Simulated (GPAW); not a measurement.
Entries from a set of simulations; values are calculated unless marked as measured.

**Work function of Li/Al(100) at several levels**

The cell holds 5 atoms: 4 Al and 1 Li. Its edges and angles: a = 2.864 Å, b = 2.864 Å, c = 26.263 Å, α = 90.0°, β = 90.0°, γ = 90.0°. Vacuum lies along c.

- method: GPAW, PAW setups; slab in vacuum (and 2 further levels or steps)
- program: GPAW 26.7.0
- settings of one run: mode pw, cutoff 400 eV, PBE, k mesh (11, 11), fermi-dirac smearing, smearing width 0.1 eV, nbands 300, dipole on, probe 6.8 Å
- cost: 9 runs, 66 min in all on 1 thread of Arm Neoverse N1, shared host (the runs of this entry)
- notes: The in-plane lattice was kept as typed, which isn’t the functional’s own and leaves some strain; spin-orbit coupling and temperature are left out.
- work function, upper and lower face: 3.725 and 4.333 eV
- dipole along the normal: 0.0275 e Å

With plane waves and PBE the work function is 3.73 eV on the upper face and 4.33 eV on the lower. The two faces differ by 0.61 eV, the step that the slab's dipole makes (e p/(ε0 A) gives 0.61 eV), so the dipole layer is needed.

[Hosts, paths, dates, database ids (printed as entryN), source tags and the programs' standing remarks are cut or masked in the printed files.]
